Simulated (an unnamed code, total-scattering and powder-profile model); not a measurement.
**The PDF of Na₃Be₃P₂**

Space group R-3m (no. 166), a = 5.0611 Å, c = 18.2124 Å.

| site | atom | x | y | z |
| --- | --- | --- | --- | --- |
| 6c | P | 1/3 | 2/3 | 0.9165 |
| 6c | Na | 0 | 0 | 0.9106 |
| 3b | Na | 2/3 | 1/3 | 5/6 |
| 9e | Be | 1/2 | 1/2 | 0 |

A made-up structure: cell and coordinates come from a PBE relaxation of a made-up starting structure.

Simulated PDF in the usual small-box form: Gaussian pair peaks weighted by bi bj/⟨b⟩² (atomic numbers for X-rays), the baseline −4πρ₀r, resolution damping and a Fourier cut at Qmax. Settings: X-ray weights (bi = Z), Uiso P 0.0076, Na 0.0091, Be 0.0108 Å², Qmax 20 Å⁻¹, Qdamp 0.045 Å⁻¹, Qbroad 0.017 Å⁻¹, δ₂ 0 Å², r up to 10.0 Å.

Predict G(r) up to 10 Å.

| maximum (Å) | G (Å⁻²) | heaviest pairs near it |
| --- | --- | --- |
| 2.10 | -0.2 | P–Be 2.109 Å, 3 per P on average |
| 2.96 | 3.2 | P–Na 2.923 Å, 4 per P on average; Na–Be 3.009 Å, 4 per Na on average |
| 3.25 | 3.1 | P–Na 3.291 Å, 3 per P on average; Na–Na 3.243 Å, 4 per Na on average; Na–Be 3.369 Å, 2 per Na on average |
| 4.22 | 3.2 | P–Na 4.296 Å, 3 per P on average; P–Be 4.154 Å, 6 per P on average; P–P 4.209 to 4.217 Å, 6 per P on average |

Weights bi bj/⟨b⟩² an atom pair: P–P 2.56, P–Na 1.88, P–Be 0.68, Na–Na 1.38, Na–Be 0.50, Be–Be 0.18.

Further pairs under 3.3 Å, not among the heaviest above: Be–Be 2.531 Å, 4 per Be; Na–Na 3.257 Å, 0.7 per Na.

Maxima of clear prominence from the shortest distance on, r in Å (G in Å⁻²): 2.10 (-0.2), 2.96 (3.2), 3.25 (3.1), 4.22 (3.2), 5.06 (1.8), 5.92 (2.9), 6.71 (5.0), 7.88 (2.7), 8.33 (3.9), 9.23 (0.0), 9.83 (2.8).

```text
 1.00  -0.72   1.20  -0.92   1.40  -1.04   1.60  -1.17
 1.80  -1.26   2.00  -0.44   2.20  -0.45   2.40  -1.49
 2.60  -1.46   2.80   0.99   3.00   3.08   3.20   2.98
 3.40   1.12   3.60  -2.28   3.80  -2.60   4.00  -0.70
 4.20   3.12   4.40   0.12   4.60  -1.31   4.80  -1.32
 5.00   1.40   5.20   0.13   5.40  -1.66   5.60  -1.63
 5.80   1.52   6.00   2.37   6.20  -1.12   6.40  -1.46
 6.60   3.54   6.80   3.87   7.00  -1.71   7.20  -4.20
 7.40  -3.71   7.60  -1.74   7.80   2.18   8.00   1.82
 8.20   2.35   8.40   3.16   8.60  -1.42   8.80  -1.51
 9.00  -1.15   9.20   0.00   9.40  -0.98   9.60  -1.38
 9.80   2.69  10.00   0.16
```
(pairs of r in Å and G in Å⁻²)

Partial contributions at the maxima (each with its share of the baseline):

```csv
r (Å),P-P,P-Na,P-Be,Na-Na,Na-Be,Be-Be
2.10,-0.3,-0.6,1.2,-0.3,-0.2,0.0
2.95,-0.4,3.1,-0.3,-0.2,1.0,-0.1
3.25,-0.4,1.8,-0.3,1.7,0.4,-0.1
4.20,2.3,0.5,0.9,-0.2,-0.4,0.0
5.05,1.7,-1.3,0.1,1.0,0.1,0.1
5.90,-0.7,3.2,-0.5,0.6,0.4,-0.1
6.70,2.1,2.3,-0.1,0.4,0.1,0.2
7.90,-0.9,2.9,0.0,0.3,0.4,0.0
8.35,2.8,1.1,0.4,0.2,-0.6,0.0
9.25,-0.8,-0.3,-0.1,0.1,1.1,0.0
9.85,1.2,0.9,0.0,0.7,-0.2,0.1
```

Run time: 19 s on 4 threads of Arm Neoverse V1, shared host (unnamed code, cell relaxation, PBE, Na3Be3P2, 8 atoms, k-mesh 7×7×7, cutoff 420 eV).

[Logs are printed without paths, hosts, clocks, repeated set-up lines and the standing remarks that a program may print on its own settings, such as how far it seeks lower states.]

[A formula made up here can match a known compound.]
